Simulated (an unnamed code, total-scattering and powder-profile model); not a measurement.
# KRuCl₆: G(r) from the structure

Space group R-3m (no. 166), a = 9.0106 Å, c = 8.3133 Å.

```csv
site,atom,x,y,z
3a,Ru,0,0,0
3b,K,0,0,1/2
18h,Cl,0.4279,0.2140,0.4925
```

A made-up structure: cell and coordinates come from a PBEsol relaxation of a made-up starting structure.

Simulated PDF in the usual small-box form: Gaussian pair peaks weighted by bi bj/⟨b⟩² (atomic numbers for X-rays), the baseline −4πρ₀r, resolution damping and a Fourier cut at Qmax. Settings: neutron weights, Uiso Ru 0.0031, K 0.0039, Cl 0.0031 Å², Qmax 30 Å⁻¹, Qdamp 0.017 Å⁻¹, Qbroad 0.02 Å⁻¹, δ₂ 2 Å², r up to 15.0 Å.

Q: Where are the maxima of G(r), and which pairs make the first ones?

| maximum (Å) | G (Å⁻²) | heaviest pairs near it |
| --- | --- | --- |
| 2.29 | 2.5 | Ru–Cl 2.285 Å, 6 per Ru on average |
| 3.27 | 8.5 | Cl–Cl 3.227 to 3.342 Å, 7 per Cl on average; K–Cl 3.340 to 3.391 Å, 12 per K on average |
| 4.01 | 2.9 | Cl–Cl 4.010 Å, 4 per Cl on average |

Weights bi bj/⟨b⟩² an atom pair: Ru–Ru 0.68, Ru–K 0.36, Ru–Cl 0.93, K–K 0.19, K–Cl 0.48, Cl–Cl 1.26.

Maxima of clear prominence from the shortest distance on, r in Å (G in Å⁻²): 2.29 (2.5), 3.27 (8.5), 4.01 (2.9), 4.72 (1.2), 5.37 (4.0), 5.89 (4.5), 6.31 (3.0), 6.70 (1.4), 7.16 (0.3), 7.59 (6.9), 7.92 (1.3), 8.27 (5.0), 8.63 (-1.3), 8.97 (4.3), 9.58 (4.2), 9.85 (-1.3), 10.14 (-0.5), 10.50 (0.8), 10.76 (3.4), 11.50 (1.0), 12.23 (8.0), 12.70 (5.6), 13.31 (-1.5), 13.59 (0.4), 13.80 (0.7), 14.06 (2.5), 14.81 (5.4).

| r (Å) | G (Å⁻²) |
| --- | --- |
| 0.90 | -0.48 |
| 1.10 | -0.59 |
| 1.20 | -0.60 |
| 1.40 | -0.70 |
| 1.50 | -0.80 |
| 1.70 | -0.92 |
| 1.80 | -0.88 |
| 2.00 | -0.94 |
| 2.20 | 0.58 |
| 2.30 | 2.43 |
| 2.50 | -1.31 |
| 2.60 | -1.33 |
| 2.80 | -1.43 |
| 3.00 | -1.51 |
| 3.10 | -0.18 |
| 3.30 | 8.10 |
| 3.40 | 2.89 |
| 3.60 | -1.90 |
| 3.70 | -1.83 |
| 3.90 | -0.20 |
| 4.10 | 0.63 |
| 4.20 | -1.92 |
| 4.40 | -2.27 |
| 4.50 | -1.17 |
| 4.70 | 1.14 |
| 4.80 | 0.69 |
| 5.00 | -2.60 |
| 5.20 | -1.24 |
| 5.30 | 2.50 |
| 5.50 | -0.05 |
| 5.60 | -1.78 |
| 5.80 | 2.09 |
| 6.00 | 0.64 |
| 6.10 | -2.17 |
| 6.30 | 2.95 |
| 6.40 | 0.50 |
| 6.60 | -0.60 |
| 6.70 | 1.36 |
| 6.90 | -3.00 |
| 7.10 | -0.15 |
| 7.20 | 0.00 |
| 7.40 | -2.82 |
| 7.50 | 2.00 |
| 7.70 | 0.97 |
| 7.90 | 1.24 |
| 8.00 | -0.62 |
| 8.20 | 2.40 |
| 8.30 | 4.53 |
| 8.50 | -3.24 |
| 8.60 | -1.43 |
| 8.80 | -1.51 |
| 9.00 | 4.03 |
| 9.10 | -0.05 |
| 9.30 | -0.58 |
| 9.40 | 0.07 |
| 9.60 | 4.05 |
| 9.70 | -0.43 |
| 9.90 | -1.69 |
| 10.10 | -0.82 |
| 10.20 | -1.15 |
| 10.40 | -0.50 |
| 10.50 | 0.79 |
| 10.70 | 2.19 |
| 10.90 | 0.73 |
| 11.00 | 1.12 |
| 11.20 | -1.81 |
| 11.30 | -1.89 |
| 11.50 | 1.05 |
| 11.60 | -1.39 |
| 11.80 | -0.72 |

Partial contributions at the maxima (each with its share of the baseline):

```
r (Å)  Ru-Ru  Ru-K  Ru-Cl  K-K  K-Cl  Cl-Cl
 2.30    0.0   0.0    3.4  0.0  -0.1   -0.8
 3.25    0.0   0.0   -0.3  0.0   0.6    8.0
 4.00    0.0   0.0   -0.4  0.0  -0.2    3.4
 4.70    0.0   0.0    1.2  0.0  -0.2    0.3
 5.35    0.0   0.4    1.7  0.0   0.9    0.9
 5.90    0.4   0.0   -0.5  0.1   0.0    4.5
 6.30    0.0   0.0   -0.5  0.0   0.7    2.9
 6.70    0.0   0.0   -0.6  0.0  -0.3    2.3
 7.15    0.0   0.0    0.7  0.0   0.3   -0.6
 7.60    0.3   0.0    4.3  0.1   0.1    2.2
 7.90    0.0   0.0   -0.7  0.0   0.2    1.8
 8.25    0.0   0.0    0.9  0.0  -0.4    4.2
```

Measured cost: 29 s on 4 threads of Arm Neoverse V1, shared host (unnamed code, cell relaxation, PBEsol, KRuCl6, 8 atoms, k-mesh 5×5×5, cutoff 420 eV).

[Logs are printed without paths, hosts, clocks, repeated set-up lines and the standing remarks that a program may print on its own settings, such as how far it seeks lower states.]

[A formula made up here can match a known compound.]
